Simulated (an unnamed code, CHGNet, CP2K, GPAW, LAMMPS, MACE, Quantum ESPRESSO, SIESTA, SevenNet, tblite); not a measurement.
# Glassy 69SiO2-19Al2O3-6SrO-6Li2O (mol %) (106 atoms) in CP2K, part 2 of 3

How do the settings of CP2K change the result for glassy 69SiO2-19Al2O3-6SrO-6Li2O (mol %) (106 atoms)? A plane-wave run serves as the yardstick.

Program: CP2K 2026.2; the method stands at each step. Banners, paths, timers and routine set-up lines are dropped from the logs unmarked, and long logs keep their key lines alone; longer cuts are marked.

So far. Step 2 (PBE, DZVP-MOLOPT-SR, 800/50 Ry, OT DIIS): Forces lie 7.2 % from the reference's. Step 3 (PBE, SZV-MOLOPT-SR, 800/50 Ry, TRS4 filter 1e-06, SCF …): Against the first run (7.2 %), the force difference from the reference is 76 % (5 SCF steps against 34).

### Step 4. PBE, SZV-MOLOPT-SR, 800/50 Ry, TRS4 filter 1e-03, SCF 1e-04

Method: Kohn-Sham DFT, PBE, GTH-PBE pseudopotentials, Gaussian and plane waves, SZV-MOLOPT-SR-GTH, linear-scaling purification of the density matrix.

Contents of input.inp:

```
&GLOBAL
  PROJECT cell
  RUN_TYPE ENERGY_FORCE
  PRINT_LEVEL LOW
&END GLOBAL
&FORCE_EVAL
  METHOD QS
  STRESS_TENSOR ANALYTICAL
  &DFT
    BASIS_SET_FILE_NAME BASIS_MOLOPT
    POTENTIAL_FILE_NAME GTH_POTENTIALS
    &MGRID
      CUTOFF 800
      REL_CUTOFF 50
      NGRIDS 5
    &END MGRID
    &QS
      EPS_DEFAULT 1.0E-10
      LS_SCF T
    &END QS
    &LS_SCF
      PURIFICATION_METHOD TRS4
      EPS_FILTER 1.0E-03
      EPS_SCF 1.0E-04
      MAX_SCF 60
      S_PRECONDITIONER ATOMIC
      MIXING_FRACTION 0.45
      REPORT_ALL_SPARSITIES F
    &END LS_SCF
    &XC
      &XC_FUNCTIONAL PBE
      &END XC_FUNCTIONAL
    &END XC
    &PRINT
      &MULLIKEN ON
      &END MULLIKEN
    &END PRINT
  &END DFT
  &SUBSYS
    &CELL
      A 10.59320 0.00000 0.00000
      B 0.00000 10.59320 0.00000
      C 0.00000 0.00000 10.59320
    &END CELL
    &COORD
[... 106 atom lines left out: the same atoms as in the first run ...]
    &END COORD
    &KIND Si
      BASIS_SET SZV-MOLOPT-SR-GTH-q4
      POTENTIAL GTH-PBE-q4
    &END KIND
    &KIND Al
      BASIS_SET SZV-MOLOPT-SR-GTH-q3
      POTENTIAL GTH-PBE-q3
    &END KIND
    &KIND Sr
      BASIS_SET SZV-MOLOPT-SR-GTH-q10
      POTENTIAL GTH-PBE-q10
    &END KIND
    &KIND Li
      BASIS_SET SZV-MOLOPT-SR-GTH-q3
      POTENTIAL GTH-PBE-q3
    &END KIND
    &KIND O
      BASIS_SET SZV-MOLOPT-SR-GTH-q6
      POTENTIAL GTH-PBE-q6
    &END KIND
  &END SUBSYS
  &PRINT
    &FORCES ON
    &END FORCES
    &STRESS_TENSOR ON
    &END STRESS_TENSOR
  &END PRINT
&END FORCE_EVAL
```

On the command line:

```bash
OMP_NUM_THREADS=2 cp2k.psmp -i input.inp > output.txt
```

Numbers of over 12 decimals in the logs are rounded to 6 here.

Output:

```text
CP2K| version string:                                       CP2K version 2026.2
 CP2K| Input file name                                                 input.inp
 GLOBAL| Basis set file name                                        BASIS_MOLOPT
 GLOBAL| Potential file name                                      GTH_POTENTIALS
[... lines left out ...]
 Re-scaling the density matrix to get the right number of electrons
[... lines left out ...]
 SCF run converged in     5 steps.
[... lines left out ...]
 ENERGY| Total FORCE_EVAL ( QS ) energy [hartree]          -1258.593546
[... lines left out ...]
 FORCES|      1 -2.08496880E-02  5.36282837E-02 -7.14397394E-03   5.79805025E-02
 FORCES|      2  5.11514605E-02 -8.42403907E-03  1.26674245E-02   5.33657193E-02
 FORCES|      3  3.31050626E-03 -1.50238107E-02  2.12239921E-02   2.62132062E-02
[...]
FORCES|    105 -1.30661605E-02  1.12899239E-02 -1.84516883E-02   2.52715597E-02
 FORCES|    106 -1.65689177E-02 -4.62755266E-02  1.24924473E-02   5.07150336E-02
 FORCES| Sum    -1.96209498E-03 -1.65216712E-03  1.68070827E-03
 FORCES| Total atomic force                                       3.06663548E-03
 STRESS| Analytical stress tensor [bar]
 STRESS|                        x                   y                   z
 STRESS|      x        3.09960483235E+05   1.01554236090E+04   2.06009439596E+04
 STRESS|      y        1.01554236090E+04   3.49124455484E+05  -3.26178271058E+04
 STRESS|      z        2.06009439596E+04  -3.26178271058E+04   3.07990696620E+05
 STRESS| 1/3 Trace                                             3.22358545113E+05
```

Numbers from this run, and their distance from the reference:

```
r.m.s. force component                          : 2.068 eV/Å
r.m.s. difference of force components           : 1055 meV/Å
longest difference of force vectors             : 3663 meV/Å
force difference over r.m.s. force              : 76.87 %
slope of forces against the reference's         : 1.341
correlation of force components                 : 0.8894
pressure                                        : 32.24 GPa
pressure difference                             : 25.15 GPa
energy less the same-level run's                : 62.46 meV/atom
r.m.s. force difference from the same-level run : 90.27 meV/Å
```

This is a coarse setting, run to see what it loses.

Against the first run (7.2 %), the force difference from the reference is 77 % (5 SCF steps against 34).

### Step 5. PBE, SZV-MOLOPT-SR, 800/50 Ry, TRS4 filter 1e-05, SCF 1e-06

Method: Kohn-Sham DFT, PBE, GTH-PBE pseudopotentials, Gaussian and plane waves, SZV-MOLOPT-SR-GTH, linear-scaling purification of the density matrix.

input.inp: that of step 4 with these lines changed.

```diff
@@ -22,4 +22,4 @@
       PURIFICATION_METHOD TRS4
-      EPS_FILTER 1.0E-03
-      EPS_SCF 1.0E-04
+      EPS_FILTER 1.0E-05
+      EPS_SCF 1.0E-06
       MAX_SCF 60
@@ -45,2 +45,3 @@
     &COORD
+      SCALED
 [... 106 atom lines left out: the same atoms as in the first run ...]
```

Output:

```text
CP2K| version string:                                       CP2K version 2026.2
 CP2K| Input file name                                                 input.inp
 GLOBAL| Basis set file name                                        BASIS_MOLOPT
 GLOBAL| Potential file name                                      GTH_POTENTIALS
 GLOBAL| Run type                                                   ENERGY_FORCE
 GLOBAL| Total number of message passing processes                             1
 GLOBAL| Number of threads for this process                                    2
 TOTAL NUMBERS AND MAXIMUM NUMBERS
  Total number of            - Atomic kinds:                                   5
                             - Atoms:                                        106
[... lines left out ...]
 Re-scaling the density matrix to get the right number of electrons
[... lines left out ...]
 SCF run converged in     5 steps.
 !-----------------------------------------------------------------------------!
                     Mulliken Population Analysis
 #  Atom  Element  Kind  Atomic population                           Net charge
       1     Si       1          2.362165                              1.637835
       2     Si       1          2.481923                              1.518077
       3     Si       1          2.395188                              1.604812
[...]
105     O        5          6.876379                             -0.876379
     106     O        5          6.825670                             -0.825670
 # Total charge                            552.000496                 -0.000496
 !-----------------------------------------------------------------------------!
 ENERGY| Total FORCE_EVAL ( QS ) energy [hartree]          -1258.836625
 FORCES| Atomic forces [hartree/bohr]
 FORCES|   Atom     x               y               z               |f|
 FORCES|      1 -1.88894949E-02  5.46929191E-02 -9.90711649E-03   5.87050200E-02
 FORCES|      2  4.99085633E-02 -9.03098106E-03  1.05959749E-02   5.18140714E-02
 FORCES|      3  6.20407174E-03 -1.06840164E-02  2.51491309E-02   2.80199482E-02
[...]
FORCES|    105 -1.48309241E-02  1.27344991E-02 -2.20167010E-02   2.94424676E-02
 FORCES|    106 -1.77964260E-02 -4.56109577E-02  1.25002586E-02   5.05304730E-02
 FORCES| Sum    -1.97160160E-03 -1.64007621E-03  1.67415762E-03
 FORCES| Total atomic force                                       3.06265678E-03
 STRESS| Analytical stress tensor [bar]
 STRESS|                        x                   y                   z
 STRESS|      x        2.93752071806E+05   1.07510646963E+04   2.09872082805E+04
 STRESS|      y        1.07510646963E+04   3.33120180892E+05  -3.28985704904E+04
 STRESS|      z        2.09872082805E+04  -3.28985704904E+04   2.91308122000E+05
 STRESS| 1/3 Trace                                             3.06060124900E+05
```

Against the reference:

| Quantity | Value |
| --- | --- |
| r.m.s. force component | 2.077 eV/Å |
| r.m.s. difference of force components | 1044 meV/Å |
| longest difference of force vectors | 3713 meV/Å |
| force difference over r.m.s. force | 76.1 % |
| slope of forces against the reference's | 1.356 |
| correlation of force components | 0.8959 |
| pressure | 30.61 GPa |
| pressure difference | 23.52 GPa |
| energy less the same-level run's | 0.0634 meV/atom |
| r.m.s. force difference from the same-level run | 10.32 meV/Å |

This is a coarse setting, run to see what it loses.

Against the first run (7.2 %), the force difference from the reference is 76 % (5 SCF steps against 34).

### Step 6. PBE, SZV-MOLOPT-SR, 800/50 Ry, OT DIIS

Method: Kohn-Sham DFT, PBE, GTH-PBE pseudopotentials, Gaussian and plane waves, SZV-MOLOPT-SR-GTH, orbital transformation.

input.inp: that of step 5 with these lines changed.

```diff
@@ -17,14 +17,22 @@
     &QS
-      EPS_DEFAULT 1.0E-10
-      LS_SCF T
+      EPS_DEFAULT 1.0E-12
     &END QS
-    &LS_SCF
-      PURIFICATION_METHOD TRS4
-      EPS_FILTER 1.0E-05
+    &SCF
+      SCF_GUESS ATOMIC
       EPS_SCF 1.0E-06
-      MAX_SCF 60
-      S_PRECONDITIONER ATOMIC
-      MIXING_FRACTION 0.45
-      REPORT_ALL_SPARSITIES F
-    &END LS_SCF
+      MAX_SCF 30
+      &OT
+        MINIMIZER DIIS
+        PRECONDITIONER FULL_ALL
+        ENERGY_GAP 0.001
+      &END OT
+      &OUTER_SCF
+        EPS_SCF 1.0E-06
+        MAX_SCF 8
+      &END OUTER_SCF
+      &PRINT
+        &RESTART OFF
+        &END RESTART
+      &END PRINT
+    &END SCF
     &XC
@@ -36,2 +44,10 @@
       &END MULLIKEN
+      &HIRSHFELD ON
+        SHAPE_FUNCTION DENSITY
+      &END HIRSHFELD
+      &MO_CUBES
+        NHOMO 1
+        NLUMO 4
+        WRITE_CUBE F
+      &END MO_CUBES
     &END PRINT
```

Output:

```text
CP2K| version string:                                       CP2K version 2026.2
 CP2K| Input file name                                                 input.inp
 GLOBAL| Basis set file name                                        BASIS_MOLOPT
 GLOBAL| Potential file name                                      GTH_POTENTIALS
 GLOBAL| Run type                                                   ENERGY_FORCE
 GLOBAL| Total number of message passing processes                             1
 GLOBAL| Number of threads for this process                                    2
[... lines left out ...]
 Number of electrons:                                                        552
[... lines left out ...]
  Step     Update method    Convergence         Total energy    Change
[... lines left out ...]
  Total energy:                                             -1258.832968
[... lines left out ...]
  Step     Update method    Convergence         Total energy    Change
[... lines left out ...]
  *** SCF run converged in     6 steps ***
[... lines left out ...]
  Total energy:                                             -1258.836872
[... lines left out ...]
  outer SCF loop converged in   2 iterations or   36 steps
[... lines left out ...]
 Fermi Energy [eV] :    6.782841
  Using OT eigensolver for additional unoccupied orbitals spin            1
  Lowest Eigenvalues of the unoccupied subspace spin            1
 OT| Eigensolver reached convergence in 81 iterations
       0.33545347      0.39792425      0.40831029      0.41147756
 HOMO - LUMO gap [eV] :    2.345312
 ENERGY| Total FORCE_EVAL ( QS ) energy [hartree]          -1258.836872
 FORCES| Atomic forces [hartree/bohr]
 FORCES|   Atom     x               y               z               |f|
 FORCES|      1 -1.89220264E-02  5.45535016E-02 -9.81099723E-03   5.85694740E-02
 FORCES|      2  4.99631307E-02 -9.05486185E-03  1.03206759E-02   5.18152613E-02
 FORCES|      3  6.37656374E-03 -1.05925101E-02  2.52659530E-02   2.81288147E-02
[...]
FORCES|    105 -1.46824251E-02  1.25994786E-02 -2.17895482E-02   2.91394042E-02
 FORCES|    106 -1.77678119E-02 -4.55620964E-02  1.25062170E-02   5.04777697E-02
 FORCES| Sum    -1.97302159E-03 -1.63661774E-03  1.67363277E-03
 FORCES| Total atomic force                                       3.06143405E-03
 STRESS| Analytical stress tensor [bar]
 STRESS|                        x                   y                   z
 STRESS|      x        2.93021810779E+05   1.07587213182E+04   2.09087811537E+04
 STRESS|      y        1.07587213182E+04   3.32377593337E+05  -3.27778996194E+04
 STRESS|      z        2.09087811537E+04  -3.27778996194E+04   2.90616811703E+05
 STRESS| 1/3 Trace                                             3.05338738606E+05
```

Numbers from this run, and their distance from the reference:

```
r.m.s. force component                           : 2.07 eV/Å
r.m.s. difference of force components            : 1037 meV/Å
longest difference of force vectors              : 3685 meV/Å
force difference over r.m.s. force               : 75.59 %
slope of forces against the reference's          : 1.353
correlation of force components                  : 0.8964
gap (highest filled to lowest empty level) : 2.345 eV
gap difference                                   : -0.9449 eV
pressure                                         : 30.53 GPa
pressure difference                              : 23.45 GPa
```

This is a coarse setting, run to see what it loses.

Against the first run (7.2 %), the force difference from the reference is 76 %, with 418 basis functions against 1352: the smaller basis costs accuracy.

### Step 7. PBE, DZVP-MOLOPT-SR, 1120/50 Ry, OT DIIS

Method: Kohn-Sham DFT, PBE, GTH-PBE pseudopotentials, Gaussian and plane waves, DZVP-MOLOPT-SR-GTH, orbital transformation.

input.inp: that of step 6 with these lines changed.

```diff
@@ -12,3 +12,3 @@
     &MGRID
-      CUTOFF 800
+      CUTOFF 1120
       REL_CUTOFF 50
@@ -65,3 +65,3 @@
     &KIND Si
-      BASIS_SET SZV-MOLOPT-SR-GTH-q4
+      BASIS_SET DZVP-MOLOPT-SR-GTH-q4
       POTENTIAL GTH-PBE-q4
@@ -69,3 +69,3 @@
     &KIND Al
-      BASIS_SET SZV-MOLOPT-SR-GTH-q3
+      BASIS_SET DZVP-MOLOPT-SR-GTH-q3
       POTENTIAL GTH-PBE-q3
@@ -73,3 +73,3 @@
     &KIND Sr
-      BASIS_SET SZV-MOLOPT-SR-GTH-q10
+      BASIS_SET DZVP-MOLOPT-SR-GTH-q10
       POTENTIAL GTH-PBE-q10
@@ -77,3 +77,3 @@
     &KIND Li
-      BASIS_SET SZV-MOLOPT-SR-GTH-q3
+      BASIS_SET DZVP-MOLOPT-SR-GTH-q3
       POTENTIAL GTH-PBE-q3
@@ -81,3 +81,3 @@
     &KIND O
-      BASIS_SET SZV-MOLOPT-SR-GTH-q6
+      BASIS_SET DZVP-MOLOPT-SR-GTH-q6
       POTENTIAL GTH-PBE-q6
```

On the command line:

```bash
OMP_NUM_THREADS=1 mpirun -np 4 cp2k.psmp -i input.inp > output.txt
```

Output:

```text
CP2K| version string:                                       CP2K version 2026.2
 CP2K| Input file name                                                 input.inp
 GLOBAL| Basis set file name                                        BASIS_MOLOPT
 GLOBAL| Potential file name                                      GTH_POTENTIALS
[... lines left out ...]
  Total energy:                                             -1266.322774
[... lines left out ...]
  Step     Update method    Convergence         Total energy    Change
[... lines left out ...]
  *** SCF run converged in     4 steps ***
[... lines left out ...]
  Total energy:                                             -1266.323133
[... lines left out ...]
  outer SCF loop converged in   2 iterations or   34 steps
[... lines left out ...]
 Fermi Energy [eV] :    4.604216
[... lines left out ...]
 OT| Eigensolver reached convergence in 277 iterations
[... lines left out ...]
 ENERGY| Total FORCE_EVAL ( QS ) energy [hartree]          -1266.323133
[... lines left out ...]
 FORCES|      1  1.27907406E-02  2.43659013E-02 -1.97207901E-02   3.38557196E-02
 FORCES|      2  5.10752565E-02  2.15723496E-02  8.40820415E-03   5.60780349E-02
 FORCES|      3  1.82960163E-02  1.86061177E-02  2.45754140E-02   3.58452619E-02
[...]
FORCES|    105  2.08760220E-02  3.17379717E-03 -1.36853791E-02   2.51628871E-02
 FORCES|    106 -1.12247576E-02 -2.94365299E-02  1.26496235E-02   3.39487474E-02
 FORCES| Sum    -1.20833513E-05  3.97890779E-05  2.98123980E-04
 FORCES| Total atomic force                                       3.01010108E-04
 STRESS| Analytical stress tensor [bar]
 STRESS|                        x                   y                   z
 STRESS|      x        5.62586612910E+04   2.12703215712E+04   2.15452250472E+04
 STRESS|      y        2.12703215712E+04   8.92066322706E+04  -2.15563036882E+04
 STRESS|      z        2.15452250472E+04  -2.15563036882E+04   5.78641906438E+04
 STRESS| 1/3 Trace                                             6.77764947351E+04
```

Against the reference:

```
r.m.s. force component                           : 1.364 eV/Å
r.m.s. difference of force components            : 98.46 meV/Å
longest difference of force vectors              : 385.3 meV/Å
force difference over r.m.s. force               : 7.176 %
slope of forces against the reference's          : 0.9915
correlation of force components                  : 0.9974
gap (highest filled to lowest empty level) : 3.158 eV
gap difference                                   : -0.1326 eV
pressure                                         : 6.778 GPa
pressure difference                              : -0.3087 GPa
energy less the same-level run's                 : -0.007 meV/atom
r.m.s. force difference from the same-level run  : 5.235 meV/Å
```

Against the first run (7.2 %), the force difference from the reference is 7.2 %: the change moves forces by 5.2 meV/Å r.m.s., so most of the difference comes from elsewhere.

[end of part 2 of 3]

[Also dropped from logs without a mark: logging warnings of Python, and SIESTA's first energy breakdown and zero terms.]

[Logs are printed without paths, hosts, clocks, repeated set-up lines and the standing remarks that a program may print on its own settings, such as how far it seeks lower states.]

[Hosts, paths, dates, database ids (printed as entryN), source tags and the programs' standing remarks are cut or masked in the printed files.]

[This study's Quantum ESPRESSO runs used version 7.5.]
